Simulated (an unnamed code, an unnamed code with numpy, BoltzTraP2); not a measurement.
## CsKF2 (invented, CuAu-ordered zincblende type): Seebeck coefficient, 300 K against p-type doping, fitted and tested on a withheld row

System: CsKF2 (invented, CuAu-ordered zincblende type), 1 K, 1 Cs and 2 F in the cell, space group P-4m2. Cell as run: a = 4.447, b = 4.447, c = 6.296 Å, angles 90.0, 90.0, 90.0°, 4 atoms. From the study “Band extrema and thermoelectric coefficients of CsKF2 (invented, CuAu-ordered zincblende type)”.

Method: DFT PBE, scalar-relativistic, plane waves, PAW (unnamed code). Settings shared by all rows: cutoff 420 eV. Semilocal functionals usually give gaps that are too small, and light masses that are too light along with them. Spin–orbit coupling is left out, which can shift and split bands of the heavier elements. The structure was built on a prototype and is not known to exist; its stability against other structures was not tested.

Boltzmann transport in rigid bands with a constant relaxation time, without phonon drag. Mean of the diagonal.

Results; the value marked ? is withheld:

| p-type doping (cm⁻³) | Seebeck coefficient, 300 K (μV/K) |
| --- | --- |
| 1.000e17 | ? |
| 1.000e18 | 676.4 |
| 3.000e18 | 581.8 |
| 1.000e19 | 478.3 |
| 3.000e19 | 384.3 |
| 1.000e20 | 283.1 |
| 3.000e20 | 195.1 |
| 1.000e21 | 109.9 |

**Question.** Fit the rows given and predict the Seebeck coefficient, 300 K at p-type doping = 1.000e17 cm⁻³.

**Law.** For a non-degenerate semiconductor the Seebeck coefficient moves by (k/e) ln 10 = 198 μV/K for each decade of carriers, a straight line in log10 n. Only rows with |S| over 200 μV/K (a picked bound, near the onset of degeneracy) and past any maximum of |S| are used. In symbols, S = c0 + c1 log10 n, with Seebeck coefficient, 300 K in μV/K.

**Fit.** Least squares on 5 rows: the means are 18.9908 for log10 n and 480.78 for the value; the sums about the means are Sxx = 2.50063 and Sxy = -492.154. So c1 = Sxy/Sxx = -196.812 and c0 = 480.78 − c1 × 18.9908 = 4218.39.

| p-type doping (cm⁻³) | log10 n | computed | fit | computed − fit |
| --- | --- | --- | --- | --- |
| 1.000e18 | 18 | 676.4 | 675.77 | 0.63 |
| 3.000e18 | 18.477 | 581.8 | 581.89 | -0.09 |
| 1.000e19 | 19 | 478.3 | 478.96 | -0.66 |
| 3.000e19 | 19.477 | 384.3 | 385.08 | -0.78 |
| 1.000e20 | 20 | 283.1 | 282.15 | 0.95 |

The slope is -197 μV/K a decade, 99 % of the non-degenerate 198.

**Prediction.** At p-type doping = 1.000e17 cm⁻³, log10 n = 17, so the law predicts 872.59 μV/K. The computed value is 874.8 μV/K, 2.21 above the prediction (0.3 % of it). The row lies beyond the fitted rows, so this is an extrapolation. The miss is 3.2 times the rms residual of the fit, 0.69.

Wall times in the study that this comes from, which may hold more runs than are used here (unnamed code, PBE, CsKF2, 4 atoms, cutoff 420 eV), all on 2 threads of Arm Neoverse V2, shared host:

| run | k-mesh | dense mesh | runs | wall time |
| --- | --- | --- | --- | --- |
| SCF | 4×4×4 | – | 1 | 2.1 s |
| cell relaxation | 6×6×4 | – | 2 | 12 to 30 s each |
| SCF, dense-mesh levels and bands, from a saved state | 6×6×4 | 14×14×10 | 1 | 35 s |
| SCF and states at listed k-points, from a saved state | 6×6×4 | – | 1 | 17 s |

[Hosts, paths, dates, database ids (printed as entryN), source tags and the programs' standing remarks are cut or masked in the printed files.]
